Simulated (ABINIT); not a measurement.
# Beyond one shot: CdF2 (Fm-3m)

How far does self-consistency move the gap of CdF2 (Fm-3m)?

Method: PBE and many-body steps on it, plane waves, in ABINIT 10.8.3.

**1. Starting point**

The structure is cubic, space group Fm-3m (No. 225). Conventional cell: a = 5.388 Å, b = 5.388 Å, c = 5.388 Å, α = 90.00°, β = 90.00°, γ = 90.00°. Nearest to Cd lie 8 F at 2.33 Å. Nearest to F lie 4 Cd at 2.33 Å. Farther neighbours and most contacts between anions are not listed.

As a file:

```cif
data_structure
_symmetry_space_group_name_H-M 'P 1'
_symmetry_Int_Tables_number 1
_cell_length_a 3.8099
_cell_length_b 3.8099
_cell_length_c 3.8099
_cell_angle_alpha 60.000
_cell_angle_beta 60.000
_cell_angle_gamma 60.000
_cell_volume 39.10
loop_
_atom_site_label
_atom_site_type_symbol
_atom_site_fract_x
_atom_site_fract_y
_atom_site_fract_z
_atom_site_occupancy
Cd1 Cd 0.00000 0.00000 0.00000 1
F2 F 0.25000 0.25000 0.25000 1
F3 F 0.75000 0.75000 0.75000 1
```

The cell and positions come from the Crystallography Open Database and are kept as given unless a step says otherwise.

**2. Empty states on the mesh, 4×4×4 mesh, 50 bands**

This step: ABINIT 10.8.3; DFT, PBE, plane waves, norm-conserving pseudopotentials.

The sums over transitions need many empty states on a uniform mesh; this step solves for them.

File run.abi:

```
acell 3*1.0 Angstrom
rprim 
  0.000000000000 2.694000000000 2.694000000000
  2.694000000000 -0.000000000000 2.694000000000
  2.694000000000 2.694000000000 -0.000000000000
ntypat 2
znucl 48 9
natom 3
typat 1 2 2
xred 
  0.000000000000 0.000000000000 0.000000000000
  0.250000000000 0.250000000000 0.250000000000
  0.750000000000 0.750000000000 0.750000000000
pp_dirpath "pseudos"
pseudos "Cd.upf, F.upf"
ecut 47
ngkpt 4 4 4
nshiftk 1
shiftk 0 0 0
kptopt 1
chksymbreak 0
iscf -2
irdden 1
istwfk *1
nband 50
nbdbuf 4
tolwfr 1e-09
nstep 60
prtvol 0
indata_prefix "in"
outdata_prefix "out"
tmpdata_prefix "tmp"
```

The run is started by

```console
$ OMP_NUM_THREADS=1 mpirun -n 8 abinit run.abi > log
```

Numbers of over 12 decimals in the logs are rounded to 6 here.

The log of the run:

```text
.Version 10.8.3 of ABINIT. v10.8.2 released Aug 2026.

 Symmetries : space group Fm -3 m (#225); Bravais cF (face-center cubic)
[... echo of the input left out ...]
== DATASET  1 ==================================================================
-   mpi_nproc: 8, omp_nthreads: 1 (-1 if OMP is not activated)

--- !DatasetInfo
iteration_state: {dtset: 1, }
dimensions: {natom: 3, nkpt: 8, mband: 50, nsppol: 1, nspinor: 1, nspden: 1, mpw: 4092, }
cutoff_energies: {ecut:  47.0, pawecutdg:  -1.0, }
[...]
1.38204    1.38204    1.42533    1.49812    1.49812    1.49812    1.55198    1.55198
   1.72280    1.72280    1.72280    1.85308    1.85308    1.98185    1.98185    1.98185
   2.00883    2.01089
 prteigrs : prtvol=0 or 1, do not print more k-points.

== END DATASET(S) ==============================================================
================================================================================

 -outvars: echo values of variables after computation  --------
            nband          50
             nkpt           8
          spgroup         225
 [... the other variables as echoed above ...]

 Calculation completed.
```

Wall time 8.4 s (8 MPI ranks of Arm Neoverse V1, shared host); peak memory 0.54 GiB.

Numbers from this step:

- gap: 3.124 eV
- k of the valence top: -0.25, 0.5, 0.25
- k of the conduction bottom: 0, 0, 0
- least direct gap: 3.620 eV
- k points computed: 8
- lowest point of the top converged band, above the valence top: 45.67 eV

On this mesh the gap is 3.124 eV.

The density comes from a self-consistent run that is not shown.

**3. Screening, 4×4×4 mesh, 46 bands, screening to 108.8 eV**

The RPA dielectric matrix is built and inverted for each q.

This step: RPA screening on PBE, plane waves, norm-conserving pseudopotentials.

Edit run.abi of step 2 so:

```diff
@@ -21,10 +21,11 @@
 chksymbreak 0
-iscf -2
-irdden 1
 istwfk *1
-nband 50
-nbdbuf 4
-tolwfr 1e-09
-nstep 60
-prtvol 0
+occopt 1
+irdwfk 1
+optdriver 3
+nband 46
+ecuteps 4
+inclvkb 2
+awtr 1
+symchi 1
 indata_prefix "in"
```

The log of the run:

```text
.Version 10.8.3 of ABINIT. v10.8.2 released Aug 2026.

 Symmetries : space group Fm -3 m (#225); Bravais cF (face-center cubic)
[... echo of the input left out ...]
== DATASET  1 ==================================================================
-   mpi_nproc: 8, omp_nthreads: 1 (-1 if OMP is not activated)

--- !DatasetInfo
iteration_state: {dtset: 1, }
dimensions: {natom: 3, nkpt: 8, mband: 46, nsppol: 1, nspinor: 1, nspden: 1, mpw: 4092, }
cutoff_energies: {ecut:  47.0, pawecutdg:  -1.0, }
electrons: {nelect:   3.40000000E+01, charge:   0.00000000E+00, occopt:   1.00000000E+00, tsmear:   1.00000000E-02, }

 SCREENING: Calculation of the susceptibility and dielectric matrices

 Based on a program developped by R.W. Godby, V. Olevano, G. Onida, and L. Reining.
 Incorporated in ABINIT by V. Olevano, G.-M. Rignanese, and M. Torrent.
.Using double precision arithmetic ; gwpc =  8

[... cell and pseudopotentials left out ...]
--------------------------------------------------------------------------------

 ==== K-mesh for the wavefunctions ====
 Number of points in the irreducible wedge :     8
[... list of points left out ...]
 Together with 48 symmetry operations and time-reversal symmetry
 yields    64 points in the full Brillouin Zone.

 ==== Q-mesh for the screening function ====
 Number of points in the irreducible wedge :     8
[... list of points left out ...]
 Together with 48 symmetry operations and time-reversal symmetry
 yields    64 points in the full Brillouin Zone.

 setmesh: FFT mesh size selected  =    30x   30x   30
          total number of points  =        27000

 vcoul_init : cutoff-mode = AUXILIARY_FUNCTION
 q-points for optical limit:   1
     1)      0.000010    0.000020    0.000030

- screening: taking advantage of time-reversal symmetry
- Maximum band index for partially occupied states nbvw = 17
- Remaining bands to be divided among processors   nbcw = 29
- Number of bands treated by each node ~3

 Number of electrons calculated from density =   34.0000; Expected =   34.0000
 average of density, n =  0.128843
 r_s =    1.2282
 omega_plasma =   34.6246 [eV]

 calculating chi0 at frequencies [eV] :
  1    0.000000E+00    0.000000E+00
  2    0.000000E+00    3.462465E+01

--------------------------------------------------------------------------------
  q-point number  1        q = ( 0.000000, 0.000000, 0.000000) [r.l.u.]
--------------------------------------------------------------------------------
[... chi0 elements left out ...]
 For q-point:  0.000010 0.000020 0.000030
  dielectric constant =   2.7385
  dielectric constant without local fields =   2.8345

  Average fulfillment of the sum rule on Im[epsilon] for q-point    1 :     27.04  [%]
[... wings left out ...]
  q-point number  2        q = ( 0.250000, 0.000000, 0.000000) [r.l.u.]
--------------------------------------------------------------------------------
[... chi0 elements left out ...]
  Average fulfillment of the sum rule on Im[epsilon] for q-point    2 :     44.09  [%]

 [... 6 further q-points ...]
```

It took 8.2 s on 8 MPI ranks; peak memory 1.4 GiB; 65 s of CPU time.

Numbers from this step:

| Property | Result |
| --- | --- |
| ε∞ with local fields, on this mesh, along the program's q direction | 2.739 |
| the same without local fields | 2.834 |
| plasma frequency | 34.62 eV |
| plane waves in the screening matrix | 113 |

Local fields lower ε∞ by 3 %. On a Γ-centred mesh this coarse the value itself is usually too large, while a short band sum pulls it down.

**4. G0W0**

The self-energy is evaluated for the states that the input lists, and the levels follow from it, in one-shot runs by the linearised quasiparticle equation.

This step: G0W0 on PBE, plane waves, norm-conserving pseudopotentials.

Edit run.abi of step 3 so:

```diff
@@ -24,8 +24,17 @@
 irdwfk 1
-optdriver 3
+optdriver 4
 nband 46
+gwcalctyp 0
+ecutsigx 47
+symsigma 1
+nkptgw 2
+kptgw 
+  -0.2500000000 0.5000000000 0.2500000000
+  0.0000000000 0.0000000000 0.0000000000
+bdgw 
+  16 19
+  15 21
 ecuteps 4
-inclvkb 2
-awtr 1
-symchi 1
+irdscr 1
+ppmodel 1
 indata_prefix "in"
```

The log of the run:

```text
.Version 10.8.3 of ABINIT. v10.8.2 released Aug 2026.

 Symmetries : space group Fm -3 m (#225); Bravais cF (face-center cubic)
[... echo of the input left out ...]
== DATASET  1 ==================================================================
-   mpi_nproc: 8, omp_nthreads: 1 (-1 if OMP is not activated)

--- !DatasetInfo
iteration_state: {dtset: 1, }
dimensions: {natom: 3, nkpt: 8, mband: 46, nsppol: 1, nspinor: 1, nspden: 1, mpw: 4092, }
cutoff_energies: {ecut:  47.0, pawecutdg:  -1.0, }
electrons: {nelect:   3.40000000E+01, charge:   0.00000000E+00, occopt:   1.00000000E+00, tsmear:   1.00000000E-02, }

 SIGMA: Calculation of the GW corrections

 Based on a program developped by R.W. Godby, V. Olevano, G. Onida, and L. Reining.
 Incorporated in ABINIT by V. Olevano, G.-M. Rignanese, and M. Torrent.
.Using double precision arithmetic ; gwpc =  8

[... cell and pseudopotentials left out ...]
--------------------------------------------------------------------------------

 ==== K-mesh for the wavefunctions ====
 Number of points in the irreducible wedge :     8
[... list of points left out ...]
 Together with 48 symmetry operations and time-reversal symmetry
 yields    64 points in the full Brillouin Zone.

 ==== Q-mesh for screening function ====
 Number of points in the irreducible wedge :     8
[... list of points left out ...]
 Together with 48 symmetry operations and time-reversal symmetry
 yields    64 points in the full Brillouin Zone.

 vcoul_init : cutoff-mode = AUXILIARY_FUNCTION
 q-points for optical limit:   1
     1)      0.000010    0.000020    0.000030
 setmesh: FFT mesh size selected  =    45x   45x   45
          total number of points  =        91125

 Number of electrons calculated from density =   34.0000; Expected =   34.0000
 average of density, n =  0.128843
 r_s =    1.2282
 omega_plasma =   34.6246 [eV]

 === KS Band Gaps ===
  >>>> For spin  1
   Minimum direct gap =   3.6194 [eV], located at k-point      :   0.0000  0.0000  0.0000
   Fundamental gap    =   3.1240 [eV], Top of valence bands at :  -0.2500  0.5000  0.2500
                                       Bottom of conduction at :   0.0000  0.0000  0.0000
 SIGMA fundamental parameters:
 PLASMON POLE MODEL  1
 number of plane-waves for SigmaX                 4015
 number of plane-waves for SigmaC and W            113
 number of plane-waves for wavefunctions          4015
 number of bands                                    46
 number of independent spin polarizations            1
 number of spinorial components                      1
 number of k-points in IBZ                           8
 number of q-points in IBZ                           8
 number of symmetry operations                      48
 number of k-points in BZ                           64
 number of q-points in BZ                           64
 number of frequencies for dSigma/dE                 9
 frequency step for dSigma/dE [eV]                0.25
 number of omega for Sigma on real axis              0
 max omega for Sigma on real axis  [eV]           0.00
 zcut for avoiding poles [eV]                     0.10

 EPSILON^-1 parameters (SCR file):
 dimension of the eps^-1 matrix on file            113
 dimension of the eps^-1 matrix used               113
 number of plane-waves for wavefunctions          4015
 number of bands                                    46
 number of q-points in IBZ                           8
 number of frequencies                               2
 number of real frequencies                          1
 number of imag frequencies                          1

 matrix elements of self-energy operator (all in [eV])

 Perturbative Calculation

--- !SelfEnergy_ee
iteration_state: {dtset: 1, }
kpoint     : [  -0.250,    0.500,    0.250, ]
spin       : 1
KS_gap     :    8.101
QP_gap     :   11.683
Delta_QP_KS:    3.582
data: !SigmaeeData |
     Band     E0 <VxcDFT>   SigX SigC(E0)      Z dSigC/dE  Sig(E)    E-E0       E
       16   2.536 -23.138 -30.563   5.966   0.790  -0.265 -24.291  -1.153   1.383
       17   3.135 -24.392 -31.575   5.788   0.801  -0.249 -25.509  -1.117   2.018
       18  11.236 -16.752 -10.745  -3.113   0.852  -0.174 -14.286   2.466  13.702
       19  14.664 -10.958  -6.360  -3.180   0.872  -0.146  -9.721   1.237  15.901

--- !SelfEnergy_ee
iteration_state: {dtset: 1, }
kpoint     : [   0.000,    0.000,    0.000, ]
spin       : 1
KS_gap     :    3.619
QP_gap     :    6.269
Delta_QP_KS:    2.650
data: !SigmaeeData |
     Band     E0 <VxcDFT>   SigX SigC(E0)      Z dSigC/dE  Sig(E)    E-E0       E
       15   2.640 -24.993 -32.322   5.630   0.812  -0.231 -26.373  -1.380   1.260
       16   2.640 -24.993 -32.322   5.630   0.812  -0.231 -26.373  -1.380   1.260
       17   2.640 -24.993 -32.322   5.630   0.812  -0.231 -26.373  -1.380   1.260
       18   6.259 -12.403  -7.938  -3.015   0.875  -0.142 -11.133   1.270   7.529
       19  15.876 -10.202  -4.669  -3.685   0.870  -0.149  -8.594   1.609  17.484
       20  15.876 -10.202  -4.669  -3.685   0.870  -0.149  -8.594   1.609  17.484
       21  15.876 -10.202  -4.669  -3.685   0.870  -0.149  -8.594   1.609  17.484

== END DATASET(S) ==============================================================
================================================================================

 -outvars: echo values of variables after computation  --------
           etotal      0.0000000000E+00
            nband          46
             nkpt           8
          spgroup         225
 [... the other variables as echoed above ...]

 Calculation completed.
```

The job ended after 3.7 s (8 MPI ranks; peak memory 1.4 GiB).

This step gave:

* G0W0 gap on the points computed: 5.511 eV
* starting gap on the mesh: 3.124 eV
* k of the valence top: -0.25, 0.5, 0.25
* k of the conduction bottom: 0, 0, 0
* Z at the valence top: 0.801
* Z at the conduction bottom: 0.875
* least direct G0W0 gap on the computed points: 6.269 eV

The gap on the mesh goes from 3.12 eV to 5.51 eV, a correction of +2.39 eV.

**5. QSGW, cycle 1**

This step: QSGW on PBE, plane waves, norm-conserving pseudopotentials.

Edit run.abi of step 4 so:

```diff
@@ -26,12 +26,24 @@
 nband 46
-gwcalctyp 0
+gwcalctyp 28
 ecutsigx 47
-symsigma 1
-nkptgw 2
+symsigma 0
+nkptgw 8
 kptgw 
+  0.0000000000 0.0000000000 0.0000000000
+  0.2500000000 0.0000000000 0.0000000000
+  0.5000000000 0.0000000000 0.0000000000
+  0.2500000000 0.2500000000 0.0000000000
+  0.5000000000 0.2500000000 0.0000000000
+  -0.2500000000 0.2500000000 0.0000000000
+  0.5000000000 0.5000000000 0.0000000000
   -0.2500000000 0.5000000000 0.2500000000
-  0.0000000000 0.0000000000 0.0000000000
 bdgw 
-  16 19
-  15 21
+  7 27
+  7 27
+  7 27
+  7 27
+  7 27
+  7 27
+  7 27
+  7 27
 ecuteps 4
@@ -39,2 +51,3 @@
 ppmodel 1
+rhoqpmix 0.3
 indata_prefix "in"
```

The log of the run:

```text
.Version 10.8.3 of ABINIT. v10.8.2 released Aug 2026.

 Symmetries : space group Fm -3 m (#225); Bravais cF (face-center cubic)
[... echo of the input left out ...]
== DATASET  1 ==================================================================
-   mpi_nproc: 8, omp_nthreads: 1 (-1 if OMP is not activated)

--- !DatasetInfo
iteration_state: {dtset: 1, }
dimensions: {natom: 3, nkpt: 8, mband: 46, nsppol: 1, nspinor: 1, nspden: 1, mpw: 4092, }
cutoff_energies: {ecut:  47.0, pawecutdg:  -1.0, }
electrons: {nelect:   3.40000000E+01, charge:   0.00000000E+00, occopt:   1.00000000E+00, tsmear:   1.00000000E-02, }

 SIGMA: Calculation of the GW corrections

 Based on a program developped by R.W. Godby, V. Olevano, G. Onida, and L. Reining.
 Incorporated in ABINIT by V. Olevano, G.-M. Rignanese, and M. Torrent.
.Using double precision arithmetic ; gwpc =  8

[... cell and pseudopotentials left out ...]
--------------------------------------------------------------------------------

 ==== K-mesh for the wavefunctions ====
 Number of points in the irreducible wedge :     8
[... list of points left out ...]
 Together with 48 symmetry operations and time-reversal symmetry
 yields    64 points in the full Brillouin Zone.

 ==== Q-mesh for screening function ====
 Number of points in the irreducible wedge :     8
[... list of points left out ...]
 Together with 48 symmetry operations and time-reversal symmetry
 yields    64 points in the full Brillouin Zone.

 vcoul_init : cutoff-mode = AUXILIARY_FUNCTION
 q-points for optical limit:   1
     1)      0.000010    0.000020    0.000030
 setmesh: FFT mesh size selected  =    45x   45x   45
          total number of points  =        91125

 Number of electrons calculated from density =   34.0000; Expected =   34.0000
[...]
spin       : 1
KS_gap     :    8.125
QP_gap     :   12.370
Delta_QP_KS:    4.245
data: !SigmaeeData |
     Band     E_DFT   <VxcDFT>   E(N-1)  <Hhartree>   SigX  SigC[E(N-1)]    Z     dSigC/dE  Sig[E(N)]  DeltaE  E(N)_pert E(N)_diago
[...]
--- !SelfEnergy_ee
iteration_state: {dtset: 1, }
kpoint     : [  -0.250,    0.500,    0.250, ]
spin       : 1
KS_gap     :    8.101
QP_gap     :   12.389
Delta_QP_KS:    4.288
data: !SigmaeeData |
     Band     E_DFT   <VxcDFT>   E(N-1)  <Hhartree>   SigX  SigC[E(N-1)]    Z     dSigC/dE  Sig[E(N)]  DeltaE  E(N)_pert E(N)_diago
[...]
26    28.188   -10.386    28.188    38.574    -4.142    -3.882     1.000     0.000    -8.024     2.362    30.549    30.582
       27    28.188   -10.386    28.188    38.574    -4.142    -3.886     1.000     0.000    -8.029     2.358    30.545    30.587

 New Fermi energy :        1.721748E-01 Ha ,    4.685116E+00 eV

 === QP Band Gaps ===
  >>>> For spin  1
   Minimum direct gap =   6.6791 [eV], located at k-point      :   0.0000  0.0000  0.0000
   Fundamental gap    =   5.8714 [eV], Top of valence bands at :  -0.2500  0.5000  0.2500
                                       Bottom of conduction at :   0.0000  0.0000  0.0000

 writing QP data on file : out_QPS

 Convergence of QP corrections
 >>>>> For spin  1 <<<<<
.  kptgw no:  1; Maximum DeltaE = (   0.000   0.000) for band index:  2
.  kptgw no:  2; Maximum DeltaE = (   2.012   0.014) for band index:  2
.  kptgw no:  3; Maximum DeltaE = (   1.996   0.003) for band index:  2
[...]
.  kptgw no:  7; Maximum DeltaE = (   2.307   0.016) for band index:  3
.  kptgw no:  8; Maximum DeltaE = (  -2.172   0.016) for band index: 12

== END DATASET(S) ==============================================================
================================================================================

 -outvars: echo values of variables after computation  --------
           etotal      0.0000000000E+00
            nband          46
             nkpt           8
          spgroup         225
 [... the other variables as echoed above ...]

 Calculation completed.
```

The job ended after 78 s (8 MPI ranks; peak memory 3.4 GiB; 10 min of CPU time).

This step gave:

```yaml
quasiparticle_gap_on_the_mesh: 5.872 eV
gap_of_the_density_functional_on_the_mesh: 3.124 eV
k_of_the_valence_top: -0.25, 0.5, 0.25
k_of_the_conduction_bottom: 0, 0, 0
z_at_the_valence_top: 1
z_at_the_conduction_bottom: 1
least_direct_quasiparticle_gap_on_the_computed_points: 6.679 eV
```

Against G0W0 in ABINIT (4×4×4 mesh, 46 bands, screening to 108.8 eV, Godby-Needs plasmon pole), the gap moves by +0.361 eV.

[end of part 1 of 4]

[Paths, hosts, dates, memory and timing lines, banners, echoed tables and standing remarks are left out of the program output.]

[Logs are printed without paths, hosts, clocks, repeated set-up lines and the standing remarks that a program may print on its own settings, such as how far it seeks lower states.]

[Runs of the session that timed out or met a known fault of the program may be left out.]

[Hosts, paths, dates, database ids (printed as entryN), source tags and the programs' standing remarks are cut or masked in the printed files.]

[G0W0 gaps are taken among the corrected bands and points alone; a level outside them can change the order at an edge.]

[Where the unnamed code stands beside ABINIT at settings called matched, ABINIT's density can come from a denser mesh and the files from another edition; pairs whose starting gaps differed by over 0.03 eV were left out, so agreement reads better than it is.]
